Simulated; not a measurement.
## I(V) of Zr(0001) / 3.5 Å vacuum / Hf(0001)

Do two unlike metals across vacuum rectify? Test case: Zr(0001) / 3.5 Å vacuum / Hf(0001).

Main program and level: unnamed code; plane-wave DFT, PBE, PAW files; density and current solved under bias between two reservoirs (Landauer), atoms on ideal sites; PAW set soft_1.

**1. Set-up**

The cell holds 20 atoms: 10 Zr and 10 Hf. Its edges and angles: a = 3.232 Å, b = 3.232 Å, c = 62.927 Å, α = 90.0°, β = 90.0°, γ = 120.0°. It derives from Zr and Hf. Regions: left lead, 10 atoms (10 Zr); right lead, 10 atoms (10 Hf). Vacuum lies along c.

**2. Current against voltage**

The density is solved on a 7×7 mesh with one point along the slab's normal, since vacuum closes the cell; the transmission takes a finer 16×16 mesh, because tunnelling weighs small parts of the zone. The current is taken at 300 K, and the energy step of 0.036 eV resolves that Fermi function; the density is filled with the wider smearing of 0.1 eV, which the coarser mesh needs. The outer part of each lead acts as a reservoir. Both signs of the bias are run because the two electrodes differ.

Input file input.yaml:

```yaml
crystal:
  lattice:
    - [3.232, 0.0, 0.0]
    - [-1.616, 2.798994105, 0.0]
    - [0.0, 0.0, 62.9271420925]
  atoms:
    - { symbol: Zr, position: [0.3333333333, 0.6666666667, 0.1112397571] }
    - { symbol: Zr, position: [0.6666666667, 0.3333333333, 0.1521362592] }
    - { symbol: Zr, position: [0.3333333333, 0.6666666667, 0.1930327613] }
    - { symbol: Zr, position: [0.6666666667, 0.3333333333, 0.2339292634] }
    - { symbol: Zr, position: [0.3333333333, 0.6666666667, 0.2748257656] }
    - { symbol: Zr, position: [0.6666666667, 0.3333333333, 0.3157222677] }
    - { symbol: Zr, position: [0.3333333333, 0.6666666667, 0.3566187698] }
    - { symbol: Zr, position: [0.6666666667, 0.3333333333, 0.3975152719] }
    - { symbol: Zr, position: [0.3333333333, 0.6666666667, 0.438411774] }
    - { symbol: Zr, position: [0.6666666667, 0.3333333333, 0.4793082762] }
    - { symbol: Hf, position: [0.6666666667, 0.3333333333, 0.5349281547] }
    - { symbol: Hf, position: [0.3333333333, 0.6666666667, 0.5742428312] }
    - { symbol: Hf, position: [0.6666666667, 0.3333333333, 0.6135575076] }
    - { symbol: Hf, position: [0.3333333333, 0.6666666667, 0.6528721841] }
    - { symbol: Hf, position: [0.6666666667, 0.3333333333, 0.6921868606] }
    - { symbol: Hf, position: [0.3333333333, 0.6666666667, 0.731501537] }
    - { symbol: Hf, position: [0.6666666667, 0.3333333333, 0.7708162135] }
    - { symbol: Hf, position: [0.3333333333, 0.6666666667, 0.81013089] }
    - { symbol: Hf, position: [0.6666666667, 0.3333333333, 0.8494455665] }
    - { symbol: Hf, position: [0.3333333333, 0.6666666667, 0.8887602429] }
kpoints:
  mp_grid: { grid: [7, 7, 1] }
hamiltonian:
  xc: pbe
  pseudopotentials: { kind: paw, paw: { folder: soft_1 } }
scf:
  occupations: { method: fermi_dirac, width: 0.1 }
  max_iter: 80
output:
  current_voltage:
    leads: [[4, 6], [14, 16]]
    bias: [0.8, -0.8, 1.6, -1.6]
    kmesh: [16, 16]
    de: 0.036
    electrode_ends: [9, 10]
  write_potential: true
  write_density: true
  volumetric_format: npy
  elf: true
```

On the command line:

```sh
dft run input.yaml --threads 4 --pin off --max-ram 15360MiB --backend cpu --events-out ev --progress --plain --runs-dir out
```

Numbers of over 12 decimals in the logs are rounded to 6 here.

What it wrote:

```text
Engine: dft, aarch64-unknown-linux-gnu
Pseudopotentials: kind: paw
Pseudopotential: Zr, paw, valence charge 12, recommended cutoff 420 eV (normal), soft_1/Zr.paw
Pseudopotential: Hf, paw, valence charge 26, recommended cutoff 420 eV (normal), soft_1/Hf.paw
Functional definition: PBE
  parameter kappa = 0.804
  parameter beta = 0.066725
  exchange = pbe_x(kappa = kappa, mu = beta*pi^2/3)
  correlation = pbe_c(beta = beta)
Crystal: 20 atoms, lattice volume = 569.261 Å³
Basis set: ecut = 420 eV, 11335 PW (Γ)
Bands: 228, of which v1, the nominal top of the filled ones, is band 190 counted from 1 (189 counted from 0)
Symmetry: 6 space group operations
Space group: P3m1 (ITA 156), of the structure as read, at distance tolerance 8.3e-5 Å
k-points: 8 of 49 (time reversal used)
Non-local potential: Zr, projectors of the file, l = 0: 3, l = 1: 2, l = 2: 2, l = 3: 1
Non-local potential: Hf, projectors of the file, l = 0: 3, l = 1: 2, l = 2: 2, l = 3: 3
PAW form: soft (Blöchl's): semilocal exchange-correlation on the pseudo side does not see the compensation charge
PAW one-centre angular grid: Zr, 590 points (default); XC on 64 Gauss nodes
PAW one-centre angular grid: Hf, 590 points (default); XC on 64 Gauss nodes
Initial density: superposition of atomic densities (neutral atoms: chi_scale 0, normalization atom)
Initial wavefunctions: pseudopotential atomic-orbital guess
Functional: x = pbe(κ = 0.804, μ = 0.219515), c = pbe(β = 0.066725)
SCF iter   1: F=—  HF=-199065.455561 eV  |F-HF|=—  |Δ(HF+E_count)|=         —  Δρ=3.92e-2  dr2=1.48e3  ethr=3.10e-3  ⟨swp⟩=5.9  Hψ=5970  notcnv=0  defer=2
preconditioner: auto → LDOS  [metal: Δε(μ)=0.059 eV  Ē_g=16.151 eV  σ=0.100 eV  W_gap=0.15  n_scr=200 (ndim 8)  ℏωp=28.7 eV  f_vac=0.166  D(μ)=22.78/eV (n_scr^D=226)  β→1.0]
SCF iter   2: F=—  HF=-199065.671560 eV  |F-HF|=—  |Δ(HF+E_count)|=   2.16e-1  Δρ=3.71e-2  dr2=1.08e3  ethr=3.10e-3  ⟨swp⟩=11.2  Hψ=8215  notcnv=0  defer=10
SCF iter   3: F=—  HF=-199058.371072 eV  |F-HF|=—  |Δ(HF+E_count)|=    7.30e0  Δρ=9.12e-3  dr2=1.08e1  ethr=3.10e-3  ⟨swp⟩=8.5  Hψ=5966  notcnv=0  defer=3
SCF iter   4: F=—  HF=-199058.275150 eV  |F-HF|=—  |Δ(HF+E_count)|=   9.59e-2  Δρ=4.55e-3  dr2=1.09e0  ethr=2.85e-3  ⟨swp⟩=4.1  Hψ=2903  notcnv=0  defer=2
SCF iter   5: F=—  HF=-199058.261590 eV  |F-HF|=—  |Δ(HF+E_count)|=   1.36e-2  Δρ=1.99e-3  dr2=1.89e-1  ethr=2.87e-4  ⟨swp⟩=4.0  Hψ=4047  notcnv=0  defer=5
SCF iter   6: F=—  HF=-199058.252115 eV  |F-HF|=—  |Δ(HF+E_count)|=   9.48e-3  Δρ=8.89e-4  dr2=1.94e-2  ethr=4.98e-5  ⟨swp⟩=2.9  Hψ=3324  notcnv=0  defer=4
SCF iter   7: F=—  HF=-199058.251466 eV  |F-HF|=—  |Δ(HF+E_count)|=   6.48e-4  Δρ=3.01e-4  dr2=3.39e-3  ethr=5.12e-6  ⟨swp⟩=2.6  Hψ=3459  notcnv=0  defer=4
SCF iter   8: F=—  HF=-199058.251606 eV  |F-HF|=—  |Δ(HF+E_count)|=   1.40e-4  Δρ=1.35e-4  dr2=8.18e-4  ethr=8.93e-7  ⟨swp⟩=2.5  Hψ=2951  notcnv=0  defer=4
SCF iter   9: F=—  HF=-199058.251663 eV  |F-HF|=—  |Δ(HF+E_count)|=   5.62e-5  Δρ=5.85e-5  dr2=5.45e-4  ethr=2.15e-7  ⟨swp⟩=2.6  Hψ=3096  notcnv=0  defer=4
SCF iter  10: F=—  HF=-199058.251680 eV  |F-HF|=—  |Δ(HF+E_count)|=   1.78e-5  Δρ=2.25e-5  dr2=2.55e-5  ethr=1.44e-7  ⟨swp⟩=2.4  Hψ=2540  notcnv=0  defer=4
SCF iter  11: F=—  HF=-199058.251691 eV  |F-HF|=—  |Δ(HF+E_count)|=   1.07e-5  Δρ=9.71e-6  dr2=4.98e-6  ethr=6.70e-9  ⟨swp⟩=2.9  Hψ=3374  notcnv=0  defer=4
SCF iter  12: F=—  HF=-199058.251693 eV  |F-HF|=—  |Δ(HF+E_count)|=   1.62e-6  Δρ=4.37e-6  dr2=2.89e-7  ethr=1.31e-9  ⟨swp⟩=2.8  Hψ=3249  notcnv=0  defer=4
SCF iter  13: F=-199058.251693 eV  HF=-199058.251693 eV  |F-HF|=4.95e-8  |Δ(HF+E_count)|=   1.52e-7  Δρ=1.86e-6  dr2=7.73e-8  ethr=2.63e-11  ⟨swp⟩=19.1  Hψ=9209  notcnv=0
SCF 1 converged in 13 iterations: F = -199058.251693 eV  dr2 = 7.73e-8
[...]
bias +0 V, iteration  1: dr2 2.46e-1 eV, mean Fermi level 12.0715 eV
bias +0 V, iteration  2: dr2 8.52e-3 eV, mean Fermi level 12.0722 eV
bias +0 V, iteration  3: dr2 2.94e-3 eV, mean Fermi level 12.0729 eV
bias +0 V, iteration  4: dr2 9.90e-5 eV, mean Fermi level 12.0735 eV
bias +0 V, iteration  5: dr2 9.55e-6 eV, mean Fermi level 12.0736 eV
bias +0 V, iteration  6: dr2 4.95e-7 eV, mean Fermi level 12.0737 eV
bias +0 V, iteration  7: dr2 7.05e-8 eV, mean Fermi level 12.0737 eV
bias +0.8 V, iteration  1: dr2 1.02e3 eV, mean Fermi level 11.9577 eV
bias +0.8 V, iteration  2: dr2 9.33e1 eV, mean Fermi level 12.0308 eV
bias +0.8 V, iteration  3: dr2 1.93e1 eV, mean Fermi level 12.0504 eV
bias +0.8 V, iteration  4: dr2 6.97e-1 eV, mean Fermi level 12.0555 eV
bias +0.8 V, iteration  5: dr2 2.12e-2 eV, mean Fermi level 12.0570 eV
bias +0.8 V, iteration  6: dr2 5.92e-3 eV, mean Fermi level 12.0575 eV
bias +0.8 V, iteration  7: dr2 1.42e-3 eV, mean Fermi level 12.0573 eV
[...]
bias -1.6 V, iteration  9: dr2 1.94e-5 eV, mean Fermi level 12.0871 eV
bias -1.6 V, iteration 10: dr2 3.18e-6 eV, mean Fermi level 12.0871 eV
bias -1.6 V, iteration 11: dr2 7.30e-7 eV, mean Fermi level 12.0871 eV
bias -1.6 V, iteration 12: dr2 1.02e-7 eV, mean Fermi level 12.0871 eV
bias -1.6 V, iteration 13: dr2 1.74e-8 eV, mean Fermi level 12.0871 eV
transmission: 105 of 1050 steps passed
transmission: 210 of 1050 steps passed
[...]
transmission: 1080 of 1080 steps passed
WARN: The output density's exchange-correlation potential varies sharply where the density is thin. Do not read a vacuum level from v_tot or v_xc, or from such a field of the output density. On a cell that repeats whose density bears no net charge and no dipole along the vacuum's axis use v_es (v_loc + v_h of the components); under efield.dipole_correction with no amplitude use v_es + v_field, which holds any externa [...]
SCF converged after 13 iterations
Free energy (F): -199058.251693 eV
Harris-Foulkes:  -199058.251693 eV  (|F-HF|=4.95e-8)
Internal energy: -199057.506282 eV  (E = F + TS)
E sigma→0 (E₀):  -199057.878987 eV
Entropy (-TS):   -0.745411 eV (-37.271 meV/atom)
Fermi energy:    12.078736 eV
--- Per-component energies (eV) ---
  E_band       = -2886.645422
  E_kinetic    = 7235.156492
  E_local      = -1270354.934822  (includes V_loc(G=0)·N_el)
  E_nonlocal   = 1329.033308
  E_hartree    = 632394.721696
  E_xc         = -4205.684269
  E_vxc        = -4366.494080  (∫ρ·V_xc dr)
  E_paw        = -106601.157144  (= ΣΔE_a)
  E_vpaw       = -1518.557485  (= ΣTr[D̂ρ^β])
  E_aug_tail   = 0.000546  (compensation charges beyond the density's cutoff)
  E_ewald      = 541145.357912
  E_smearing   = -0.745411  (= −TS)
  E_closure    = -0.000000  (closes the sum)
  Σ components = -199058.251693   (vs F -199058.251693, Δ=0.00e0)
--- Band table (eV; the first three rows and the last of 8) ---
  k-point 0: bands = [... 186 lower, 12.8619, 12.8619, 12.8624, 12.8786, 12.8786, 12.8874, 12.8874, 12.8946, ... 34 higher]
  k-point 1: bands = [... 186 lower, 12.2420, 12.2447, 12.3481, 12.3676, 12.4179, 12.4843, 12.5516, 12.6744, ... 34 higher]
  k-point 2: bands = [... 186 lower, 11.5777, 11.6132, 11.7081, 11.9577, 12.0237, 12.3141, 12.4100, 12.4312, ... 34 higher]
  k-point 7: bands = [... 186 lower, 11.3985, 11.4154, 11.5505, 11.6754, 11.7859, 11.8535, 11.8905, 11.9578, ... 34 higher]
--- Current–voltage curve ---
  leads      : [4, 6] from 7.00 to 30.16 and [14, 16] from 33.66 to 55.93 Å, reservoirs outside 21.74 and 41.76
  electrodes : end at 30.16 and 33.66 Å
  density    : 321 bands, filled at a thermal energy of 1.000e-1 eV; current at 300 K
  bias (V)   current (A)   every other point   every other energy   edges, levels   drop (V)   electrons moved   misfit (meV)   iterations
        +0      0.0000e0            0.0000e0             0.0000e0        0.0000e0     +0.000            0.00e0           41.5   7
      +0.8     3.3625e-6           1.8123e-6            3.3574e-6       3.0260e-8     +0.669          -2.75e-3          137.5   13
      -0.8    -4.9603e-6          -4.6330e-6           -4.9420e-6       7.1862e-7     -0.669           3.94e-3           88.6   11
      +1.6     1.5921e-5           1.6862e-5            1.5950e-5       4.2905e-7     +1.237          -3.70e-3          201.4   12
      -1.6    -1.1812e-5          -1.0442e-5           -1.1795e-5       4.2211e-7     -1.309           4.26e-3          175.7   13
  At 0 V the conductance is 8.5008e-6 S, 9.3970e13 S/m².
```

Elapsed: 36 min, on 4 threads of Arm Neoverse V1, shared host; peak memory 4.4 GiB.

Reading the cycles: dr2 is the Hartree energy of the density residual (eV), the measure of convergence; HF is the Harris–Foulkes estimate of the energy, which meets the free energy F at convergence.

Numbers from this step:

* free energy: -199058.2517 eV
* energy at zero smearing: -199057.8790 eV
* Fermi energy: 12.08 eV
* conductance at 0 V: 9.40e13 S/m²
* conductance at 0 V per cell: 0.1097 G₀
* current at 0.8 V: 3.36e-6 A
* voltage drop at 0.8 V: 0.6694 V
* current at -0.8 V: -4.96e-6 A
* voltage drop at -0.8 V: -0.6691 V
* current at 1.6 V: 1.59e-5 A
* voltage drop at 1.6 V: 1.237 V
* current at -1.6 V: -1.18e-5 A
* voltage drop at -1.6 V: -1.309 V
* cell area: 9.046 Å²
* I/V at the lowest positive bias, per cell: 0.05425 G₀

Cell area 9.046 Å². Current through one cell, I against bias:

| bias (V) | current through one cell, I (μA) |
| --- | --- |
| -1.60 | -11.8 |
| -0.80 | -4.96 |
| 0.00 | 0 |
| 0.80 | 3.36 |
| 1.60 | 15.9 |

Curves for up to five of the biases; the window between the two Fermi levels is ±V/2. Table of transmission per spin, zone mean by energy, zero at the mean Fermi level; read off at these points:

```csv
energy (eV),0 V,0.8 V,-0.8 V,1.6 V,-1.6 V
-1.080,-,-,-,0.0412,0.127
-1.008,-,-,-,0.0417,0.0924
-0.900,-,-,-,0.0406,0.0517
-0.828,-,-,-,0.0561,0.0868
-0.720,-,-,-,0.0826,0.0841
-0.648,-,0.0803,0.0251,0.0828,0.137
-0.576,-,0.0705,0.0470,0.0894,0.112
-0.468,-,0.0806,0.0572,0.0847,0.108
-0.396,-,0.0807,0.0464,0.103,0.136
-0.288,0.0392,0.0675,0.0296,0.210,0.136
-0.216,0.0392,0.0396,0.0372,0.219,0.179
-0.144,0.0680,0.0450,0.0329,0.218,0.172
-0.036,0.0908,0.0299,0.0868,0.265,0.160
0.000,0.112,0.0178,0.137,0.269,0.144
0.036,0.110,0.00390,0.123,0.244,0.133
0.144,0.153,0.0183,0.120,0.195,0.0721
0.216,0.207,0.0501,0.109,0.154,0.0668
0.252,0.307,0.0617,0.111,0.183,0.0568
0.288,0.267,0.0948,0.109,0.134,0.0635
0.396,-,0.132,0.0979,0.0729,0.0275
0.468,-,0.158,0.0989,0.0303,0.0278
0.576,-,0.260,0.0802,0.0623,0.0339
0.648,-,0.282,0.191,0.0443,0.0368
0.720,-,-,-,0.0253,0.0250
0.828,-,-,-,0.0986,0.0333
0.900,-,-,-,0.180,0.0720
1.008,-,-,-,0.200,0.112
1.080,-,-,-,0.201,0.141
```

The open channels of the leads at 0 V, zone mean by energy, zero at the Fermi level:

```
energy (eV)  channels left  channels right
     -0.288          0.527           0.445
     -0.252          0.363           0.469
     -0.216          0.387           0.562
     -0.180          0.469           0.562
     -0.144          0.516           0.656
     -0.108          0.562           0.656
     -0.072          0.656           0.609
     -0.036          0.680           0.633
      0.000          0.703           0.656
      0.036          0.703           0.656
      0.072          0.711            0.75
      0.108          0.805           0.656
      0.144          0.898           0.711
      0.180           1.04           0.734
      0.216           1.32           0.852
      0.252           1.32           0.945
      0.288           1.25            1.02
```

The Hartree potential energy less that at 0 V, planar mean by z:

```
z (Å)  0.8 V (eV)  -0.8 V (eV)  1.6 V (eV)  -1.6 V (eV)
  2.5       0.201       -0.210       0.408       -0.416
  5.0       0.384       -0.391       0.769       -0.784
  7.5       0.384       -0.389       0.767       -0.787
 10.0       0.383       -0.388       0.765       -0.785
 12.5       0.382       -0.387       0.763       -0.782
 15.0       0.379       -0.382       0.753       -0.769
 17.5       0.367       -0.366       0.721       -0.732
 20.0       0.355       -0.336       0.682       -0.670
 22.5       0.340       -0.328       0.628       -0.642
 25.0       0.315       -0.280       0.536       -0.548
 27.5       0.285       -0.240       0.469       -0.447
 30.0       0.235       -0.199       0.436       -0.407
 32.5     -0.0612       -0.133      -0.143       -0.172
 35.0      -0.195        0.242      -0.355        0.453
 37.5      -0.296        0.329      -0.551        0.634
 40.0      -0.319        0.342      -0.559        0.670
 42.5      -0.343        0.359      -0.641        0.696
 45.0      -0.379        0.381      -0.709        0.756
 47.5      -0.405        0.402      -0.788        0.793
 50.0      -0.414        0.407      -0.821        0.809
 52.5      -0.415        0.409      -0.830        0.811
 55.0      -0.417        0.411      -0.835        0.815
 57.5      -0.426        0.421      -0.851        0.834
 60.0      -0.271        0.263      -0.529        0.521
 62.5     -0.0551       0.0453     -0.0981       0.0894
```

Valence density in the ca plane at fractional y = 0.333, with atoms of Zr and Hf within 0.2 Å of it. It is the smooth field of the valence electrons, not physical close to the nuclei.

Ten steps, logarithmic in the rise over the least value, from '0' (0 e/Å³) to '9' (47 e/Å³), each cell a mean:
```
01232100000000002321000001232100000000013320
02444310000000024443100003686310000000147852
13444310000000024444200014898410000000169972
02444310000000013443100003676310000000147751
01222100000000001221000001232100000000013320
00000000011100000000000000000000011100000000
00000000011100000000000000000000011100000000
00000000001100000000000000000000011100000000
```
Columns run along c (16.0 Å, from fractional 0.38 to 0.63 of the cell), rows up along a (3.2 Å). Atoms in or near the plane, at fractional coordinates: Zr at (0.40, 0.67), Zr at (0.48, 0.67), Hf at (0.53, 0.67), Hf at (0.61, 0.67).

ELF in the ca plane at fractional y = 0.333, with atoms of Zr and Hf within 0.2 Å of it. It is the smooth field of the valence electrons, not physical close to the nuclei.

Values, 5 rows by 16 columns, each cell a mean:
```
0.35 0.64 0.28 0.31 0.37 0.30 0.66 0.27 0.22 0.47 0.45 0.35 0.31 0.31 0.48 0.43
0.53 0.52 0.43 0.63 0.67 0.49 0.51 0.45 0.18 0.73 0.71 0.50 0.68 0.42 0.74 0.68
0.36 0.65 0.28 0.33 0.38 0.31 0.67 0.28 0.21 0.48 0.47 0.36 0.33 0.31 0.49 0.45
0.29 0.23 0.29 0.27 0.24 0.30 0.24 0.25 0.41 0.21 0.29 0.25 0.25 0.26 0.26 0.27
0.29 0.21 0.30 0.26 0.23 0.31 0.22 0.25 0.42 0.21 0.29 0.24 0.24 0.26 0.26 0.27
```
Columns run along c (16.0 Å, from fractional 0.38 to 0.63 of the cell), rows up along a (3.2 Å). Atoms in or near the plane, at fractional coordinates: Zr at (0.40, 0.67), Zr at (0.48, 0.67), Hf at (0.53, 0.67), Hf at (0.61, 0.67).

Electrostatic potential energy in the ca plane at fractional y = 0.333, with atoms of Zr and Hf within 0.2 Å of it. With pseudopotentials it is smooth inside the atoms' cores, unlike the true potential.

Values in eV, 5 rows by 16 columns, each cell a mean:
```
 -3 -26   6  11  11   2 -28   2  12 -10 -10  11  10  10 -11  -9
-17 -43   0  14  14  -9 -44  -9   9 -15 -15  10  14   9 -15 -14
 -4 -28   6  11  11   1 -29   1  11 -11 -11  11  10  10 -11  -9
 11   7  12   1   4  12   7  12  14   9   9   9  -1  10   9   9
 11   8  12   1   4  12   8  13  14   9  10   9  -1  10   9  10
```
Columns run along c (16.0 Å, from fractional 0.38 to 0.63 of the cell; values clipped at the 3rd and 97th percentile), rows up along a (3.2 Å). Atoms in or near the plane, at fractional coordinates: Zr at (0.40, 0.67), Zr at (0.48, 0.67), Hf at (0.53, 0.67), Hf at (0.61, 0.67).

The biased cycles converged, and the potential of a lead differs from one period to the next by at most 201 meV, more than the few hundredths of an eV wanted.

By hand: at 1.6 V the transmission averages 0.127 per spin between −V/2 and V/2, so I ≈ G0 T V = 7.748×10⁻⁵ S × 0.127 × 1.6 V = 1.6e-5 A, against 1.6e-5 A from the program's sum.

**3. Slope of the curve**

This step: plane-wave DFT, PBE, PAW files; density and current solved under bias between two reservoirs (Landauer), differences of the sweep; PAW set soft_1.

Table of dI/dV by differences by bias:

```
bias (V)  dI/dV by differences (G0 a cell)
  -1.200                             0.111
  -0.400                            0.0800
   0.400                            0.0542
   1.200                             0.203
```

Rectification, by row:

| \|V\| (V) | I(+V) / \|I(-V)\| |
| --- | --- |
| 0.8 | 0.6779 |
| 1.6 | 1.348 |

**4. Summary of results**

* conductance at 0 V: 9.4e13 S/m²
* current density at -1.6 V: -1.31e14 A/m²
* current density at -0.8 V: -5.48e13 A/m²
* current density at 0.8 V: 3.72e13 A/m²
* current density at 1.6 V: 1.76e14 A/m²
* voltage drop at 1.6 V: 1.24 V

The junction passes 1.8e14 A/m² at 1.6 V and has a conductance of 9.4e13 S/m² at 0 V. With 0.11 G0 per surface cell the junction lies between tunnelling and contact. 77.3 % of the bias falls between the cuts in the two leads at 1.6 V, the rest at the reservoirs. From 0.8 to 1.6 V in size, I/V changes by a factor of 2.4 on the positive branch (superlinear) and 1.2 on the negative one (superlinear). The conductance at 0 V is 2.0 times I/V at 0.8 V: the window of that bias is wider than the energies solved at 0 V, so the cause isn't traced. The leads' potential fails to repeat by up to 201 meV, more than the few hundredths of an eV wanted. On every other k-point the current differs by up to 46 % (at 0.8 V), so the mesh isn't converged. Spin-orbit coupling is left out, which matters for Hf. Hf(0001) is stretched by 1.1 % in plane to fit Zr(0001), at its own atomic volume.

[Logs are printed without paths, hosts, clocks, repeated set-up lines and the standing remarks that a program may print on its own settings, such as how far it seeks lower states.]

[Hosts, paths, dates, database ids (printed as entryN), source tags and the programs' standing remarks are cut or masked in the printed files.]
